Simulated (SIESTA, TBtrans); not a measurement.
# Green-function transport: 2 layers of ZrN(001) between Ta(100) leads (relaxed at zero bias, lead layers held), first of a series, part 2 of 4

Aim: the trend of the conductance over a series that starts from 2 layers of ZrN(001) between Ta(100) leads (relaxed at zero bias, lead layers held). The current runs along the third cell vector; the first and last atoms are layers of the leads.

SIESTA 5.4.2 and TBtrans 5.4.2; PBE, numerical atomic orbitals (DZP), PseudoDojo norm-conserving files converted to PSML; Green functions with half-infinite leads (the session's first sound run).

So far. Step 2 (Relaxation with the leads held): The path lists 2 of the run's 3 geometries; the energy of the last one is missing from the table. From the first geometry to the last the energy changes by -0.106 eV. Step 3 (Bulk run of the lead): SIESTA lists orbital radii in bohr. The longest on the lead's atoms, 6.78 bohr, is 3.59 Å, so two such orbitals overlap up to 7.17 Å; the nearest atoms of layers two apart are 8.63 Å apart.

### Step 4. Self-consistent junction, 0 V, 16 atoms, case layers 2

This step: PBE, numerical atomic orbitals (DZP), PseudoDojo norm-conserving files converted to PSML; periodic run of the junction (SIESTA 5.4.2).

System of this step: 2 layers of ZrN(001) between Ta(100) leads as built, then relaxed. The cell holds 16 atoms: 12 Ta, 2 N and 2 Zr. Cell: a = 3.320 Å, b = 3.320 Å, c = 24.900 Å, α = 90.0°, β = 90.0°, γ = 90.0°. Regions: left electrode layer, 4 atoms (4 Ta); scattering region, 8 atoms (4 Ta, 2 N and 2 Zr); right electrode layer, 4 atoms (4 Ta). The structure's axis is c.

The junction runs as a periodic cell, and its Hamiltonian is saved for the transmission.

Contents of DEV.fdf:

```
SystemLabel DEV
NumberOfAtoms 16
NumberOfSpecies 3
%block ChemicalSpeciesLabel
  1 73 Ta
  2 7 N
  3 40 Zr
%endblock ChemicalSpeciesLabel
LatticeConstant 1.0 Ang
%block LatticeVectors
  3.320000 0.000000 0.000000
  0.000000 3.320000 0.000000
  0.000000 0.000000 24.900000
%endblock LatticeVectors
AtomicCoordinatesFormat Ang
%block AtomicCoordinatesAndAtomicSpecies
  0.000000 0.000000 0.830000 1
  1.660000 1.660000 2.490000 1
  0.000000 0.000000 4.150000 1
  1.660000 1.660000 5.810000 1
  0.000000 0.000000 7.533743 1
  1.660000 1.660000 9.123141 1
  1.660000 1.660000 11.274846 2
  0.000000 0.000000 11.344602 3
  0.000000 0.000000 13.625335 2
  1.660000 1.660000 13.555360 3
  0.000000 0.000000 15.776819 1
  1.660000 1.660000 17.366163 1
  0.000000 0.000000 19.090000 1
  1.660000 1.660000 20.750000 1
  0.000000 0.000000 22.410000 1
  1.660000 1.660000 24.070000 1
%endblock AtomicCoordinatesAndAtomicSpecies
XC.Functional GGA
XC.Authors PBE
PAO.BasisSize DZP
PAO.EnergyShift 0.01 Ry
PAO.SplitNorm 0.15
Mesh.Cutoff 300 Ry
ElectronicTemperature 300 K
Spin non-polarized
MaxSCFIterations 200
SCF.MustConverge true
SCF.DM.Tolerance 0.0001
SCF.H.Tolerance 0.001 eV
SCF.Mixer.Method Pulay
SCF.Mixer.Weight 0.05
SCF.Mixer.History 10
WriteMullikenPop 1
%block kgrid.MonkhorstPack
  8 0 0 0.0
  0 8 0 0.0
  0 0 2 0.0
%endblock kgrid.MonkhorstPack
%block TS.Elecs
  Left
  Right
%endblock TS.Elecs
%block TS.Elec.Left
  HS ELEC.TSHS
  DM-init bulk
  chemical-potential Left
  semi-inf-direction -A3
  electrode-position 1
  bulk true
  Eta 0.0001 eV
  Out-of-core true
  tbt.Out-of-core false
%endblock TS.Elec.Left
%block TS.Elec.Right
  HS ELEC.TSHS
  DM-init bulk
  chemical-potential Right
  semi-inf-direction +A3
  electrode-position end -1
  bulk true
  Eta 0.0001 eV
  Out-of-core true
  tbt.Out-of-core false
%endblock TS.Elec.Right
%block TS.ChemPots
  Left
  Right
%endblock TS.ChemPots
%block TS.ChemPot.Left
  mu V/2
  contour.eq
    begin
      C-Left
      T-Left
    end
%endblock TS.ChemPot.Left
%block TS.Contour.C-Left
  part circle
  from -90.0 eV + V/2 to -10 kT + V/2
  points 40
  method g-legendre
%endblock TS.Contour.C-Left
%block TS.Contour.T-Left
  part tail
  from prev to inf
  points 10
  method g-fermi
%endblock TS.Contour.T-Left
%block TS.ChemPot.Right
  mu -V/2
  contour.eq
    begin
      C-Right
      T-Right
    end
%endblock TS.ChemPot.Right
%block TS.Contour.C-Right
  part circle
  from -90.0 eV - V/2 to -10 kT - V/2
  points 40
  method g-legendre
%endblock TS.Contour.C-Right
%block TS.Contour.T-Right
  part tail
  from prev to inf
  points 10
  method g-fermi
%endblock TS.Contour.T-Right
TS.Elecs.Neglect.Principal true
TS.Contours.Eq.Pole 2.5 eV
%block TS.Contours.nEq
  neq
%endblock TS.Contours.nEq
%block TS.Contour.nEq.neq
  part line
  from -|V|/2 - 5 kT to |V|/2 + 5 kT
  delta 0.02 eV
  method mid-rule
%endblock TS.Contour.nEq.neq
Diag.ParallelOverK true
SaveElectrostaticPotential true
DM.UseSaveDM true
SolutionMethod diagon
TS.HS.Save true
```

The run is started by

```sh
$ OMP_NUM_THREADS=1 mpirun -n 8 siesta DEV.fdf > s0.scf0.out
```

The log of the run:

```text
[set-up: chosen lines alone; mixer, timer, moment and ruler lines and repeats of a warning are left out throughout]
                           *  WELCOME TO SIESTA  *
reinit: Reading from file DEV.fdf
reinit: System Label: DEV
Semicore shell(s) with  8 electrons included in the valence for Ta
Semicore shell(s) with  8 electrons included in the valence for Zr
# WARNING: This information might be incomplete!
siesta: System type = bulk
initatomlists: Number of atoms, orbitals, and projectors:     16   292   436
redata: Spin configuration                          = none
redata: Mesh Cutoff                                 =   300.0000 Ry
redata: Max. number of SCF Iter                     =      200
Total number of electrons:   190.000000
siesta: k-grid: Number of k-points = 77
Attempting to read DM from file... Failed...
InitMesh: MESH = 36 x 36 x 270 = 349920
InitMesh: Mesh cutoff (required, used) =   300.000   324.961 Ry
[...]
iscf     Eharris(eV)        E_KS(eV)     FreeEng(eV)     dDmax    Ef(eV) dHmax(eV)
   scf:    1   -24396.394415   -24514.584192   -24514.624761  1.637540 -2.899620 53.351437
   scf:    2   -22912.070351   -24080.775577   -24080.817370  0.653145 -3.172611135.316572
   scf:    3   -24392.392828   -24549.164753   -24549.200498  0.403550 -3.043432 30.998894
   scf:    4   -24565.533337   -24564.936004   -24564.974521  0.086844 -3.101149  7.283699
   scf:    5   -24569.330666   -24567.636666   -24567.672073  0.051490 -3.161237  7.894044
   scf:    6   -24567.846522   -24569.098773   -24569.134718  0.083070 -3.270184 12.135813
   scf:    7   -24571.858475   -24571.539158   -24571.576283  0.058115 -3.349542  4.974171
   scf:    8   -24565.946173   -24571.057041   -24571.094839  0.065762 -3.496409 11.853301
   scf:    9   -24553.239001   -24568.856770   -24568.896491  0.076110 -3.585830 15.193786
   scf:   10   -24548.961948   -24560.122862   -24560.162762  0.048381 -3.689592 26.090477
   scf:   11   -24573.749232   -24567.666403   -24567.705683  0.024028 -3.690179 17.536685
   scf:   12   -24573.780449   -24571.094440   -24571.131814  0.026083 -3.712653 11.567240
   scf:   13   -24574.227187   -24573.941656   -24573.975069  0.018648 -3.700359  0.603430
   scf:   14   -24573.946144   -24573.950321   -24573.983555  0.001581 -3.699908  0.206579
   scf:   15   -24573.951550   -24573.951288   -24573.984595  0.000947 -3.700782  0.036904
   scf:   16   -24573.951993   -24573.951780   -24573.985271  0.002936 -3.703063  0.056641
   scf:   17   -24573.951912   -24573.951897   -24573.985422  0.000568 -3.703325  0.030480
   scf:   18   -24573.951890   -24573.951903   -24573.985428  0.000124 -3.703570  0.013656
   scf:   19   -24573.951899   -24573.951912   -24573.985534  0.000880 -3.704080  0.006033
   scf:   20   -24573.951882   -24573.951898   -24573.985553  0.000177 -3.703973  0.007464
   scf:   21   -24573.951883   -24573.951891   -24573.985559  0.000131 -3.704079  0.008007
   scf:   22   -24573.951824   -24573.951859   -24573.985574  0.000351 -3.704381  0.009223
   scf:   23   -24573.951792   -24573.951827   -24573.985585  0.000494 -3.704974  0.001838
   scf:   24   -24573.951801   -24573.951814   -24573.985586  0.000169 -3.705188  0.001251
   scf:   25   -24573.951803   -24573.951808   -24573.985587  0.000078 -3.705284  0.000898
SCF Convergence by DM+H criterion
max |DM_out - DM_in|         :     0.0000780217
max |H_out - H_in|      (eV) :     0.0008981036
SCF cycle converged after 25 iterations
[...]
siesta: E_KS(eV) =           -24573.9518
[...]
Max    0.681805    constrained
[...]
siesta: Final energy (eV):
siesta:  Band Struct. =   -5530.272521
siesta:       Kinetic =    6735.332537
siesta:       Hartree =    2998.149311
siesta:         Edftu =       0.000000
siesta:       Eso     =       0.000000
siesta:    Ext. field =       0.000000
siesta:         Exch. =   -5150.448543
siesta:         Corr. =    -386.203177
siesta:     Bulk bias =       0.000000
siesta:   Exch.-corr. =   -5536.651720
siesta:  Ion-electron =  -14305.993648
siesta:       Ion-ion =  -14464.788288
siesta:       Ekinion =       0.000000
siesta: D3 dispersion =       0.000000
siesta:         Total =  -24573.951808
siesta:         Fermi =      -3.705284
siesta: Atomic forces (eV/Ang):
siesta:      1   -0.000000   -0.000000    0.024354
siesta:      2    0.000000   -0.000000    0.057020
siesta:      3    0.000000   -0.000000   -0.124762
siesta:      4    0.000000   -0.000000    0.681397
siesta:      5   -0.000000    0.000000    0.056118
siesta:      6    0.000000   -0.000000   -0.051416
siesta:      7   -0.000000    0.000000   -0.018838
siesta:      8    0.000000   -0.000000   -0.024261
siesta:      9   -0.000000   -0.000000    0.015987
siesta:     10   -0.000000    0.000000    0.024922
siesta:     11   -0.000000   -0.000000    0.052874
siesta:     12    0.000000   -0.000000   -0.055321
siesta:     13   -0.000000   -0.000000   -0.681805
siesta:     14   -0.000000   -0.000000    0.124660
siesta:     15   -0.000000   -0.000000   -0.057075
siesta:     16   -0.000000   -0.000000   -0.024348
siesta: ----------------------------------------
siesta:    Tot   -0.000000   -0.000000   -0.000494
[...]
WARNING: BASIS_ENTHALPY and BASIS_HARRIS_ENTHALPY files are deprecated. They will be removed in future releases.
[...]
Mulliken Atomic Populations:
Atom #   charge [q] valence [e]  Species
     1    -0.000045   13.000045  Ta
     2     0.001646   12.998354  Ta
     3    -0.017761   13.017761  Ta
     4     0.008624   12.991376  Ta
     5    -0.006074   13.006074  Ta
     6     0.183289   12.816711  Ta
     7    -0.798074    5.798074  N
     8     0.628374   11.371626  Zr
     9    -0.798082    5.798082  N
    10     0.628351   11.371649  Zr
    11     0.183344   12.816656  Ta
    12    -0.006062   13.006062  Ta
    13     0.008636   12.991364  Ta
    14    -0.017786   13.017786  Ta
    15     0.001654   12.998346  Ta
    16    -0.000032   13.000032  Ta
--------------------
 Total     0.000000
[...]
Job completed
Job completed
```

Run time: 78 s. Hardware: 8 MPI ranks of Arm Neoverse N1, shared host; peak memory 1.9 GiB.

Numbers from this step:

```
free energy  : -24573.9856 eV
Fermi energy : -3.705 eV
orbitals     : 292
lead step    : 0.01323 eV
```

This run is periodic; the leads' self-energies come in only at the next step. Counted from each run's Fermi level, the end layer's on-site energies lie 0.013 eV from those of the bulk electrode, a small step on average.

### Step 5. T(E) at 0 V, 16 atoms, case layers 2

This step: PBE, numerical atomic orbitals (DZP), PseudoDojo norm-conserving files converted to PSML; Hamiltonian of the periodic cell between leads' self-energies (TBtrans 5.4.2).

T(E) comes from the Green function of the saved Hamiltonian with both leads attached, energy by energy.

Contents of TBT.fdf:

```
TS.Voltage 0 eV
TBT.HS DEV.TSHS
%block TBT.k
  16 0 0 0.0
  0 16 0 0.0
  0 0 1 0.0
%endblock TBT.k
%block TBT.Contour.line
  from -1.02 eV to 1.02 eV
  delta 0.04 eV
  method mid-rule
%endblock TBT.Contour.line
TBT.T.Bulk true
TBT.DOS.Gf true
TBT.T.Eig 0
TBT.Elecs.Eta 0.0001 eV
%include DEV.fdf
```

The run is started by

```sh
$ OMP_NUM_THREADS=1 mpirun -n 8 tbtrans TBT.fdf > s0.tbt0.out
```

The log of the run:

```text
[set-up: chosen lines alone; mixer, timer, moment and ruler lines and repeats of a warning are left out throughout]
                           *  WELCOME TO TBtrans  *
reinit: Reading from file TBT.fdf
reinit: System Label: DEV
tbt: Number of transport k-points = 130
tbt: Electronic temperature (reference)             =  300.0000 K
tbt: No applied bias
tbt:           >> Electrodes <<
tbt: >> Left
tbt:   Chemical shift                               =    0.000000 eV
tbt:   Electronic temperature                       =  300.000000 K
tbt:   Electrode self-energy imaginary Eta          =  0.1000E-03 eV
tbt: >> Right
tbt:   Chemical shift                               =    0.000000 eV
tbt:   Electronic temperature                       =  300.000000 K
tbt:   Electrode self-energy imaginary Eta          =  0.1000E-03 eV
ts:              >> TBtrans contour <<
 Left principal cell is perfect!
 Right principal cell is perfect!
Region (8): [A]-device
  [ 5 -- 12 ]
  [ 1 -- 4 ]
  [ 13 -- 16 ]
  [ 8 -- 12 ]
Region (2): [TRI] device region
tbt: [memory] sum of electrode and sparse: 10.403 MB
tbt: Estimated file size of DEV.TBT.nc: 7.470 MB
[...]
Currents (ensure entire Fermi function window):
Left -> Right, V [V] / I [A]:  0.00000     V /  0.00000     A
Left -> Right, V [V] / P [W]:  0.00000     V /  0.00000     W
```

It took 81 s on 8 MPI ranks; peak memory 0.38 GiB.

This step gave:

```
transmission at the Fermi level : 0.4285
open channels of the lead       : 2.557
conductance                     : 0.4568 G₀
conductance per area            : 3.21e14 S/m²
```

One spin. Transmission against energy, zero at the Fermi level:

```
energy (eV)  transmission
     -1.000         0.403
     -0.920         0.437
     -0.880         0.466
     -0.800         0.456
     -0.720         0.444
     -0.640         0.366
     -0.600         0.371
     -0.520         0.420
     -0.440         0.477
     -0.360         0.434
     -0.320         0.492
     -0.240         0.599
     -0.160         0.554
     -0.120         0.532
     -0.040         0.479
      0.000         0.429
      0.040         0.460
      0.120         0.442
      0.160         0.432
      0.240         0.424
      0.320         0.432
      0.360         0.408
      0.440         0.349
      0.520         0.279
      0.600         0.286
      0.640         0.219
      0.720         0.159
      0.800         0.183
      0.880         0.186
      0.920         0.224
      1.000         0.256
```

At the mean Fermi level; k in fractions of b1, b2. Transmission by k, the first 40 of 130 rows:

```
     k1      k2    weight         t
-0.4375       0  0.007812   0.08258
 -0.375       0  0.007812    0.3523
-0.3125       0  0.007812    0.9733
  -0.25       0  0.007812     1.276
-0.1875       0  0.007812     1.915
 -0.125       0  0.007812    0.3523
-0.0625       0  0.007812   0.02479
      0       0  0.003906   0.09035
    0.5       0  0.003906   0.05378
-0.4375  0.0625  0.007812    0.3197
 -0.375  0.0625  0.007812    0.7594
-0.3125  0.0625  0.007812     1.021
  -0.25  0.0625  0.007812     1.096
-0.1875  0.0625  0.007812     1.158
 -0.125  0.0625  0.007812   0.04354
-0.0625  0.0625  0.007812    0.1728
      0  0.0625  0.007812   0.02479
 0.0625  0.0625  0.007812    0.1728
  0.125  0.0625  0.007812   0.04354
 0.1875  0.0625  0.007812     1.158
   0.25  0.0625  0.007812     1.096
 0.3125  0.0625  0.007812     1.021
  0.375  0.0625  0.007812    0.7594
 0.4375  0.0625  0.007812    0.3197
    0.5  0.0625  0.007812    0.5403
-0.4375   0.125  0.007812    0.6496
 -0.375   0.125  0.007812    0.3568
-0.3125   0.125  0.007812  0.006005
  -0.25   0.125  0.007812   0.03773
-0.1875   0.125  0.007812    0.1422
 -0.125   0.125  0.007812    0.8881
-0.0625   0.125  0.007812   0.04354
      0   0.125  0.007812    0.3523
 0.0625   0.125  0.007812   0.04354
  0.125   0.125  0.007812    0.8881
 0.1875   0.125  0.007812    0.1422
   0.25   0.125  0.007812   0.03773
 0.3125   0.125  0.007812  0.006005
  0.375   0.125  0.007812    0.3568
 0.4375   0.125  0.007812    0.6496
```

Mulliken DOS an atom, one spin over height of the atomic layer and energy from the Fermi level.

Values in states/eV, 22 rows by 6 columns, each cell a mean:
```
2.0 0.3 0.1 0.1 0.3 2.2
2.0 0.3 0.1 0.1 0.3 2.1
2.7 0.4 0.1 0.1 0.4 2.6
5.6 0.5 0.1 0.1 0.4 4.7
4.2 0.6 0.1 0.1 0.6 4.5
4.8 1.5 0.3 0.3 1.5 4.8
5.7 0.7 0.1 0.1 0.7 5.6
8.7 0.6 0.1 0.1 0.6 8.2
4.6 0.5 0.1 0.1 0.5 5.0
4.3 0.5 0.1 0.1 0.5 4.5
4.3 0.5 0.1 0.1 0.5 4.5
4.0 0.5 0.1 0.1 0.5 4.2
3.9 0.6 0.2 0.2 0.6 4.0
4.4 0.6 0.2 0.2 0.6 4.5
3.0 0.6 0.2 0.2 0.6 3.0
3.3 0.6 0.2 0.2 0.6 3.3
4.3 0.7 0.2 0.2 0.7 4.2
3.5 0.5 0.1 0.1 0.5 3.7
4.2 0.6 0.1 0.1 0.5 3.9
3.8 0.6 0.2 0.2 0.6 3.9
3.7 0.6 0.2 0.2 0.6 3.7
3.7 0.6 0.2 0.2 0.6 4.0
```
Columns: height of the atomic layer (Å) from 7.53 to 17.4 (not evenly spaced); rows upwards: energy from the Fermi level (eV) from -1 to 1.

One spin. The open channels of the lead by energy, zero at the Fermi level:

```
energy (eV)  open channels of the lead
     -1.000                       2.18
     -0.920                       2.12
     -0.800                       2.18
     -0.720                       2.21
     -0.600                       2.28
     -0.520                       2.38
     -0.440                       2.63
     -0.320                       3.10
     -0.240                       3.01
     -0.160                       2.81
     -0.040                       2.57
      0.000                       2.56
      0.040                       2.56
      0.160                       2.10
      0.240                       2.00
      0.320                       1.95
      0.440                       1.78
      0.520                       1.62
      0.600                       1.42
      0.720                       1.04
      0.800                      0.961
      0.920                      0.992
      1.000                      0.898
```

One spin; device region. Density of states, device against energy, zero at the Fermi level; read off at these points:

energy (eV), density of states, device (states/eV) and a bar from the least value:
```
   -1.000        9.1 ######
   -0.920        9.5 #######
   -0.880        9.4 #######
   -0.800        9.6 #######
   -0.720       11.4 #########
   -0.640        8.6 #####
   -0.600        8.6 #####
   -0.520       12.4 ###########
   -0.440        9.3 ######
   -0.360        7.4 ####
   -0.320        7.9 ####
   -0.240       11.2 #########
   -0.160        9.9 #######
   -0.120        9.4 ######
   -0.040       10.0 #######
    0.000       10.2 ########
    0.040       10.3 ########
    0.120       10.1 ########
    0.160       10.1 ########
    0.240       11.1 #########
    0.320       25.7 ##############################
    0.360       13.4 ############
    0.440       13.0 ############
    0.480       17.3 ##################
    0.520       12.0 ##########
    0.600       10.0 #######
    0.640       10.4 ########
    0.680       14.5 ##############
    0.720        9.1 ######
    0.800        7.3 ###
    0.880        5.4 #
    0.920        4.8 
    1.000        5.9 ##
```

The conductance is 0.457 G0. The layers next to the electrodes carry up to 7.1 times the density of states of their neighbours, as a mean over the energy window, which a clean join to the bulk electrodes would not give, so these densities of states aren't the junction's own. In two junctions of this kind that were run again with their own Hamiltonian in the electrode layers, the excess vanished and the conductance moved by 4 and 5 % (one of them with a smaller broadening too); single k-points can move more. By hand: With G0 = 2e²/h = 77.48 µS, G = 0.457 × 77.48 µS = 35.4 µS, a resistance of 28.3 kΩ a cell. Per area that is a resistance of 0.00311 Ω µm², or 2.56 fΩ m² once the contact resistance of the lead's 2.557 channels (thermal mean) is taken off.

[end of part 2 of 4]

[Logs are printed without paths, hosts, clocks, repeated set-up lines and the standing remarks that a program may print on its own settings, such as how far it seeks lower states.]

[Hosts, paths, dates, database ids (printed as entryN), source tags and the programs' standing remarks are cut or masked in the printed files.]

[The hand estimate by Mott's formula is printed only where it lies within 25 % of the full integral.]
